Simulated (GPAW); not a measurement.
# Mo2NO2 MXene monolayer: simulated STM images

Wanted: filled- and empty-state images of Mo2NO2 MXene monolayer, with its work function.

Calculated with GPAW 26.7.0; GPAW, PAW setups; layer in a repeated cell with vacuum, relaxation of atoms and in-plane cell, in the first sound run; inputs show where later runs differ.

## Step 1: Starting point

The cell holds 5 atoms: 2 O, 2 Mo and 1 N. Its edges and angles: a = 2.953 Å, b = 2.953 Å, c = 20.592 Å, α = 90.0°, β = 90.0°, γ = 120.0°. Vacuum lies along c.

## Step 2: Relaxing the atoms

The atoms are relaxed first, since the surface dipole, and with it the work function, follows the positions of the outer layers.

Input file run.py:

```python
import json
import numpy as np
from ase import Atoms
from ase.filters import FrechetCellFilter
from ase.optimize import BFGS
from gpaw import GPAW, PW

slab = Atoms(
    ['O', 'Mo', 'N', 'Mo', 'O'],
    positions=[
        [-0.00000, 1.70505, 8.00000],
        [1.47662, 0.85253, 9.13089],
        [0.00000, 0.00000, 10.29616],
        [-0.00000, 1.70505, 11.46143],
        [1.47662, 0.85253, 12.59232]],
    cell=[[2.95324, 0.0, 0.0], [-1.47662, 2.55758, 0.0], [0.0, 0.0, 20.5923]],
    pbc=[True, True, True])

slab.calc = GPAW(mode=PW(600), xc='PBE', kpts={'size': (12, 12, 1), 'gamma': True},
                 occupations={'name': 'fermi-dirac', 'width': 0.05}, nbands='160%',
                 convergence={'density': 1e-05}, maxiter=200,
                 symmetry={'tolerance': 1e-3}, txt='slab.txt')
result = {}
# The in-plane cell is free; stress needs a cell that repeats along all three vectors
path = []
opt = BFGS(FrechetCellFilter(slab, mask=[1, 1, 0, 0, 0, 1]), maxstep=0.2)
opt.attach(lambda: path.append((slab.get_potential_energy(), slab.positions.tolist(), slab.get_forces().tolist())))
result['relaxed'] = bool(opt.run(fmax=0.02, steps=45))
result['path'] = path
result['cell'] = slab.cell.tolist()
print('in-plane lattice', slab.cell.cellpar().round(4)[[0, 1, 5]])
energy = slab.get_potential_energy()
fermi = slab.calc.get_fermi_level()
v = slab.calc.get_electrostatic_potential().mean((0, 1)) - fermi
n = slab.calc.get_pseudo_density().mean((0, 1))
L = slab.cell[2, 2]
z = np.arange(len(v)) * L / len(v)
low, high = slab.positions[:, 2].min(), slab.positions[:, 2].max()
below, above = np.interp([low - 5.8, high + 5.8], z, v)
slopes = [np.interp(x, z, np.gradient(v, z)) for x in (low - 5.8, high + 5.8)]
eps = np.array([[slab.calc.get_eigenvalues(k, s) for k in range(len(slab.calc.get_ibz_k_points()))]
                for s in range(slab.calc.get_number_of_spins())]) - fermi
top, bottom = eps[eps < 0].max(), eps[eps > 0].min()
dipole = slab.get_dipole_moment()[2]
print(f'energy {energy:.4f} eV, Fermi level {fermi:.4f} eV, dipole {dipole:.5f} e A')
print(f'potential 5.8 A off the faces, from the Fermi level: lower {below:.4f} eV, upper {above:.4f} eV')
print(f'slope of the potential there: lower {slopes[0]:.5f}, upper {slopes[1]:.5f} eV/A')
print(f'nearest levels on the mesh: {top:.4f} and {bottom:.4f} eV')
print('magnetic moment', round(slab.get_magnetic_moment(), 3))
result.update(energy=energy, fermi=fermi, dipole=dipole, below=below, above=above, slopes=slopes, edges=[top, bottom],
              z=z.tolist(), v=v.tolist(), n=n.tolist(), positions=slab.positions.tolist(),
              forces=slab.get_forces(apply_constraint=False).tolist(), moments=slab.get_magnetic_moments().tolist())
json.dump(result, open('result.json', 'w'))
```

The run is started by

```sh
$ OMP_NUM_THREADS=1 OPENBLAS_NUM_THREADS=1 python run.py
```

Output:

```text
Step          Energy          fmax
BFGS:    0      -45.582986        1.193368
BFGS:    1      -45.659789        0.929012
BFGS:    2      -45.792537        0.356084
BFGS:    3      -45.809526        0.222183
BFGS:    4      -45.814629        0.094592
BFGS:    5      -45.814463        0.069609
BFGS:    6      -45.812858        0.121962
BFGS:    7      -45.805816        0.365577
BFGS:    8      -45.733649        2.915582
BFGS:    9      -45.612151        3.460834
BFGS:   10      -45.826158        2.428586
BFGS:   11      -45.943986        0.988262
BFGS:   12      -45.975113        0.493645
BFGS:   13      -45.948287        0.309417
BFGS:   14      -45.979772        0.082929
BFGS:   15      -45.974385        0.010835
in-plane lattice [  2.8135   2.8135 120.    ]
energy -45.9609 eV, Fermi level -0.4143 eV, dipole 0.00033 e A
potential 5.8 A off the faces, from the Fermi level: lower 7.0040 eV, upper 7.0025 eV
slope of the potential there: lower 0.00008, upper 0.00072 eV/A
nearest levels on the mesh: -0.0179 and 0.0070 eV
magnetic moment 0.0
```

Elapsed: 22 min, on 1 thread of Arm Neoverse V1, shared host; peak memory 0.41 GiB.

This run has no spin polarisation, although Mo can carry a moment.

Numbers from this step:

| Quantity | Value |
| --- | --- |
| dipole along the normal | 3.29e-4 e·Å |
| levels nearest the Fermi level on the mesh | -0.01787, 0.007029 eV from the Fermi level |

Table of electrostatic potential energy of an electron (without an applied field's), less the Fermi level, planar mean by z:

z (Å), electrostatic potential energy of an electron (without an applied field's), less the Fermi level, planar mean (eV) and a bar from the least value:
```
      0.0        7.0 ##############################
      0.5        7.0 ##############################
      1.0        7.0 ##############################
      1.5        7.0 ##############################
      2.0        7.0 ##############################
      2.5        7.0 ##############################
      3.0        7.0 ##############################
      3.5        7.0 ##############################
      4.0        7.0 ##############################
      4.5        7.0 ##############################
      5.0        7.0 ##############################
      5.5        7.0 ##############################
      6.0        6.9 ##############################
      6.5        6.6 ##############################
      7.0        3.9 ###########################
      7.5      -10.0 ################
      8.0       -8.8 #################
      8.5      -22.2 #####
      9.0      -28.1 
      9.5      -10.1 ###############
     10.0       -8.4 #################
     10.5      -10.7 ###############
     11.0       -8.0 #################
     11.5      -25.2 ###
     12.0      -25.7 ##
     12.5       -9.5 ################
     13.0      -11.9 ##############
     13.5        2.5 ##########################
     14.0        6.4 #############################
     14.5        6.9 ##############################
     15.0        7.0 ##############################
     15.5        7.0 ##############################
     16.0        7.0 ##############################
     16.5        7.0 ##############################
     17.0        7.0 ##############################
     17.5        7.0 ##############################
     18.0        7.0 ##############################
     18.5        7.0 ##############################
     19.0        7.0 ##############################
     19.5        7.0 ##############################
     20.0        7.0 ##############################
     20.5        7.0 ##############################
```

The pseudo valence density, planar mean oscillates, so the rows of the table below give means over windows of 0.5 Å about each position, cut where the curve ends. Its maxima inside the range that stand out by 2 % of the span (Å: e/Å³): 7.55: 1.06, 8.75: 1.98, 10.30: 0.813, 11.84: 1.98, 13.04: 1.06. Its minima: 8.07: 0.767, 9.61: 0.539, 10.98: 0.539, 12.53: 0.767.

The pseudo valence density, planar mean by z; means over each step:

z (Å), pseudo valence density, planar mean (e/Å³) and a bar:
```
      5.0       0.00 
      5.5       0.00 
      6.0       0.01 
      6.5       0.05 #
      7.0       0.32 ######
      7.5       0.93 #################
      8.0       0.85 ################
      8.5       1.32 ########################
      9.0       1.65 ##############################
      9.5       0.67 ############
     10.0       0.70 #############
     10.5       0.74 #############
     11.0       0.62 ###########
     11.5       1.44 ##########################
     12.0       1.52 ############################
     12.5       0.84 ###############
     13.0       0.98 ##################
     13.5       0.42 ########
     14.0       0.07 #
     14.5       0.01 
     15.0       0.00 
     15.5       0.00 
     16.0       0.00
```

The relaxation lowered the energy of the cell by 0.394 eV (energies extrapolated to zero smearing; the optimiser's log prints free energies). The largest force left on a free atom is 0.011 eV/Å.

## Step 3: Plane waves, PBE

With the geometry fixed, the planar mean of the potential gives the vacuum level on each side.

This step: GPAW, PAW setups; slab in vacuum (GPAW 26.7.0).

The cell differs from the one that the last finished run ended in (c 20.592 → 21.392 Å).

Input file run.py:

```python
import json
import numpy as np
from ase import Atoms
from ase.dft.stm import STM
from gpaw import GPAW, PW

slab = Atoms(
    ['O', 'Mo', 'N', 'Mo', 'O'],
    positions=[
        [-0.00000, 1.62434, 8.00000],
        [1.40673, 0.81218, 9.23244],
        [0.00000, 0.00000, 10.69614],
        [-0.00000, 1.62434, 12.15984],
        [1.40673, 0.81218, 13.39228]],
    cell=[[2.81345, -0.0, 0.0], [-1.40673, 2.43652, 0.0], [0.0, 0.0, 21.3923]],
    pbc=[True, True, False])

slab.calc = GPAW(mode=PW(500), xc='PBE', kpts={'size': (12, 12, 1), 'gamma': True},
                 occupations={'name': 'fermi-dirac', 'width': 0.05}, nbands='160%',
                 convergence={'density': 1e-05}, maxiter=200,
                 poissonsolver={'dipolelayer': 'xy'},
                 symmetry={'tolerance': 1e-3}, txt='slab.txt')
result = {}
energy = slab.get_potential_energy()
fermi = slab.calc.get_fermi_level()
v = slab.calc.get_electrostatic_potential().mean((0, 1)) - fermi
n = slab.calc.get_pseudo_density().mean((0, 1))
L = slab.cell[2, 2]
z = np.arange(len(v)) * L / len(v)
low, high = slab.positions[:, 2].min(), slab.positions[:, 2].max()
below, above = np.interp([low - 5.8, high + 5.8], z, v)
slopes = [np.interp(x, z, np.gradient(v, z)) for x in (low - 5.8, high + 5.8)]
eps = np.array([[slab.calc.get_eigenvalues(k, s) for k in range(len(slab.calc.get_ibz_k_points()))]
                for s in range(slab.calc.get_number_of_spins())]) - fermi
top, bottom = eps[eps < 0].max(), eps[eps > 0].min()
dipole = slab.get_dipole_moment()[2]
print(f'energy {energy:.4f} eV, Fermi level {fermi:.4f} eV, dipole {dipole:.5f} e A')
print(f'potential 5.8 A off the faces, from the Fermi level: lower {below:.4f} eV, upper {above:.4f} eV')
print(f'slope of the potential there: lower {slopes[0]:.5f}, upper {slopes[1]:.5f} eV/A')
print(f'nearest levels on the mesh: {top:.4f} and {bottom:.4f} eV')
print('magnetic moment', round(slab.get_magnetic_moment(), 3))
result.update(energy=energy, fermi=fermi, dipole=dipole, below=below, above=above, slopes=slopes, edges=[top, bottom],
              z=z.tolist(), v=v.tolist(), n=n.tolist(), positions=slab.positions.tolist(),
              forces=slab.get_forces(apply_constraint=False).tolist(), moments=slab.get_magnetic_moments().tolist())

# Images need the states of the whole zone, up to time reversal
slab.calc = slab.calc.fixed_density(symmetry={'point_group': False}, txt='states.txt', nbands='250%',
                                    convergence={'bands': 'CBM+1.3'})
stm = STM(slab)
result['stm'] = []
for bias in [-1.0, 1.0]:
    height = high + 3.0
    current = stm.get_averaged_current(bias, height)
    x, y, h = stm.scan(bias, current)
    i, f = divmod(height / L * stm.ldos.shape[2], 1)
    I = abs((1 - f) * stm.ldos[:, :, int(i)] + f * stm.ldos[:, :, int(i) + 1])
    print(f'bias {bias} V: mean current at 3.0 A {current:.4e}, corrugation {np.ptp(h):.4f} A')
    result['stm'].append(dict(bias=bias, current=current, h=(h - high).tolist(), I=I.tolist()))
json.dump(result, open('result.json', 'w'))
```

Output:

```text
energy -44.8554 eV, Fermi level -0.6469 eV, dipole -0.00033 e A
potential 5.8 A off the faces, from the Fermi level: lower 6.9886 eV, upper 6.9968 eV
slope of the potential there: lower 0.00084, upper -0.00084 eV/A
nearest levels on the mesh: -0.0191 and 0.0079 eV
magnetic moment 0.0
bias -1.0 V: mean current at 3.0 A 7.6422e-06, corrugation 0.1777 A
bias 1.0 V: mean current at 3.0 A 5.1978e-06, corrugation 0.3168 A
```

Run time: 4 min. Hardware: 1 thread; peak memory 0.59 GiB.

Numbers from this step:

- dipole along the normal: -3.32e-4 e·Å
- levels nearest the Fermi level on the mesh: -0.01912, 0.007873 eV from the Fermi level
- upper work function: 6.997 eV
- lower work function: 6.989 eV
- corrugation -1: 0.1777 Å
- corrugation 1: 0.3168 Å

The electrostatic potential energy of an electron (without an applied field's), less the Fermi level, planar mean oscillates, so the rows of the table below give means over windows of 1.81 Å about each position, cut where the curve ends. Its maxima inside the range that stand out by 2 % of the span (Å: eV): 8.4: -8.70, 10.2: -6.01, 11.2: -6.01, 13.0: -8.69. Its minima: 8.0: -12.4, 9.3: -30.4, 10.7: -14.8, 12.1: -30.4, 13.4: -12.4.

Electrostatic potential energy of an electron (without an applied field's), less the Fermi level, planar mean against z; means over each step:

| z (Å) | electrostatic potential energy of an electron (without an applied field's), less the Fermi level, planar mean (eV) |
| --- | --- |
| 0.91 | 6.99 |
| 2.71 | 6.99 |
| 4.52 | 6.99 |
| 6.33 | 6.74 |
| 8.14 | -9.01 |
| 9.95 | -16.1 |
| 11.76 | -17.6 |
| 13.57 | -4.00 |
| 15.38 | 6.92 |
| 17.20 | 6.99 |
| 19.00 | 7.00 |
| 20.81 | 7.00 |

Table of pseudo valence density, planar mean by z:

z (Å), pseudo valence density, planar mean (e/Å³) and a bar:
```
     0.00       0.00 
     0.57       0.00 
     1.15       0.00 
     1.72       0.00 
     2.29       0.00 
     2.87       0.00 
     3.44       0.00 
     4.01       0.00 
     4.58       0.00 
     5.16       0.00 
     5.73       0.00 
     6.30       0.00 
     6.88       0.03 
     7.45       0.32 #####
     8.02       1.08 ################
     8.60       0.75 ###########
     9.17       2.00 ##############################
     9.74       0.78 ############
    10.31       0.66 ##########
    10.89       0.78 ############
    11.46       0.56 ########
    12.03       1.89 ############################
    12.61       0.98 ###############
    13.18       0.98 ###############
    13.75       0.62 #########
    14.33       0.07 #
    14.90       0.01 
    15.47       0.00 
    16.04       0.00 
    16.62       0.00 
    17.19       0.00 
    17.76       0.00 
    18.34       0.00 
    18.91       0.00 
    19.48       0.00 
    20.06       0.00 
    20.63       0.00 
    21.20       0.00
```

Tip height over the top atom over a1 and a2. Sample bias -1 V, constant current at the mean current 3.0 Å over the top atom.

Values in Å, 15 rows by 15 columns:
```
2.95 2.96 2.97 2.98 2.98 2.98 3.03 3.06 3.03 2.98 2.98 2.98 2.97 2.96 2.95
2.97 2.97 2.98 2.98 2.97 2.97 2.99 2.99 2.97 2.97 2.98 2.98 2.97 2.97 2.97
2.98 2.98 2.98 2.97 2.95 2.94 2.95 2.94 2.95 2.97 2.98 2.98 2.98 3.00 3.00
2.99 2.98 2.97 2.95 2.93 2.94 2.94 2.93 2.95 2.97 2.98 2.99 3.04 3.07 3.04
2.99 2.98 2.97 2.94 2.94 2.94 2.94 2.94 2.97 2.98 2.99 3.04 3.08 3.08 3.04
3.02 3.03 2.99 2.95 2.94 2.94 2.95 2.99 3.03 3.02 3.03 3.06 3.07 3.06 3.03
3.07 3.06 2.99 2.94 2.93 2.94 2.99 3.06 3.07 3.05 3.04 3.04 3.04 3.04 3.05
3.07 3.03 2.97 2.95 2.95 2.97 3.03 3.07 3.07 3.04 3.04 3.04 3.04 3.04 3.07
3.02 2.98 2.97 2.97 2.97 2.98 3.02 3.05 3.04 3.05 3.08 3.08 3.05 3.04 3.05
2.99 2.98 2.98 2.98 2.98 2.99 3.03 3.04 3.04 3.08 3.11 3.08 3.04 3.04 3.03
2.99 2.98 2.98 2.98 2.99 3.04 3.06 3.04 3.04 3.08 3.08 3.04 3.04 3.06 3.04
2.98 2.97 2.97 2.98 3.04 3.08 3.07 3.04 3.04 3.05 3.04 3.04 3.07 3.08 3.04
2.97 2.96 2.97 3.00 3.07 3.08 3.06 3.04 3.04 3.04 3.04 3.06 3.08 3.07 3.00
2.95 2.95 2.97 3.00 3.04 3.04 3.03 3.05 3.07 3.05 3.03 3.04 3.04 3.00 2.97
2.94 2.95 2.97 2.98 2.99 2.99 3.02 3.07 3.07 3.02 2.99 2.99 2.98 2.97 2.95
```
Columns: a1 from 0 to 0.933; rows upwards: a2 from 0 to 0.933.

Local density of states summed over the bias window over a1 and a2. Sample bias -1 V, constant height 3.0 Å over the top atom.

Ten even steps from '0' (5.69 × 1e-6 arbitrary) to '9' (9.22 × 1e-6 arbitrary):
```
122334686433221
323333553333233
433311211333455
433100001334787
543100013457997
665200256668986
885101588878878
863113689888889
643334688899888
533335678999876
433347888998887
422479988888997
323589878878985
113577689867753
013445688654431
```
Columns: a1 from 0 to 0.933; rows upwards: a2 from 0 to 0.933.

Tip height over the top atom over a1 and a2. Sample bias 1 V, constant current at the mean current 3.0 Å over the top atom.

Values in Å, 15 rows by 15 columns:
```
2.94 2.94 2.95 2.97 2.98 2.99 3.02 3.04 3.02 2.99 2.98 2.97 2.95 2.94 2.94
2.95 2.95 2.96 2.97 2.96 2.97 2.98 2.98 2.97 2.96 2.97 2.96 2.95 2.95 2.96
2.98 2.97 2.97 2.96 2.95 2.94 2.94 2.94 2.95 2.96 2.97 2.97 2.98 3.02 3.02
3.00 2.98 2.96 2.95 2.93 2.91 2.91 2.93 2.95 2.96 2.98 3.00 3.05 3.07 3.05
3.00 2.99 2.97 2.94 2.91 2.89 2.91 2.94 2.97 2.99 3.00 3.05 3.08 3.08 3.05
3.03 3.02 2.98 2.94 2.91 2.91 2.94 2.98 3.02 3.03 3.05 3.07 3.08 3.07 3.05
3.06 3.04 2.98 2.94 2.93 2.94 2.98 3.04 3.06 3.06 3.06 3.07 3.07 3.06 3.06
3.06 3.02 2.97 2.95 2.95 2.97 3.02 3.06 3.06 3.05 3.06 3.08 3.06 3.05 3.06
3.03 2.99 2.96 2.96 2.96 2.99 3.03 3.06 3.05 3.06 3.12 3.12 3.06 3.05 3.06
3.00 2.98 2.97 2.97 2.98 3.00 3.05 3.06 3.06 3.12 3.21 3.12 3.06 3.06 3.05
3.00 2.97 2.96 2.97 3.00 3.05 3.07 3.07 3.08 3.12 3.12 3.08 3.07 3.07 3.05
2.98 2.95 2.95 2.98 3.05 3.08 3.08 3.07 3.06 3.06 3.06 3.07 3.08 3.08 3.05
2.95 2.94 2.95 3.02 3.07 3.08 3.07 3.06 3.05 3.05 3.06 3.07 3.08 3.07 3.02
2.94 2.94 2.96 3.02 3.05 3.05 3.05 3.06 3.06 3.06 3.05 3.05 3.05 3.02 2.96
2.94 2.94 2.95 2.98 3.00 3.00 3.03 3.06 3.06 3.03 3.00 3.00 2.98 2.95 2.94
```
Columns: a1 from 0 to 0.933; rows upwards: a2 from 0 to 0.933.

Local density of states summed over the bias window over a1 and a2. Sample bias 1 V, constant height 3.0 Å over the top atom.

Ten even steps from '0' (3.25 × 1e-6 arbitrary) to '9' (6.45 × 1e-6 arbitrary):
```
223445676544322
333334554333333
543323332334566
543211112345787
654310134567997
765311356779997
875313578889988
864224688899988
753335788999988
643346789999987
543457999999997
533579999999997
323689988889986
223677788877763
123556788765532
```
Columns: a1 from 0 to 0.933; rows upwards: a2 from 0 to 0.933.

The potential is flat to 8.4e-4 eV/Å where it is read, so the vacuum is wide enough.

## Step 4: Summary of results

```json
{
  "work function, upper and lower face": "6.997 and 6.989 eV",
  "dipole along the normal": "-3.3e-4 e Å",
  "corrugation at -1 V": "0.178 Å as printed, 0.14 Å or less without short-wave noise",
  "corrugation at 1 V": "0.317 Å as printed, 0.20 Å or less without short-wave noise"
}
```

At -1 V and 1 V GPAW's map carries short-wave noise, which can't be real at this height: without waves under 1.5 Å it spans 0.14 Å against 0.18 Å printed and 0.20 Å against 0.32 Å printed. The reading below uses the filtered value, which may still be too high. The corrugation at constant current is largest at 1 V, where the tip height varies by 0.20 Å over the cell. Negative sample bias images filled states, positive bias empty ones. The images are of Tersoff-Hamann type: an s-wave tip, no tip-sample forces, heights closer than in a microscope. The starting lattice was a guess from atomic radii; the relaxation moved it by -5 %. The small printed dipole stands for a step of 8.8 meV from the lower to the upper face, and the probes find 8.2 meV; values this small are near the numerical noise of both. The cell holds an odd number of electrons, so without spin polarisation it must come out metallic and without a moment, whatever its true state. The layer's cell and atoms come from the relaxation; spin-orbit coupling and temperature are left out.

[Logs are printed without paths, hosts, clocks, repeated set-up lines and the standing remarks that a program may print on its own settings, such as how far it seeks lower states.]

[Hosts, paths, dates, database ids (printed as entryN), source tags and the programs' standing remarks are cut or masked in the printed files.]
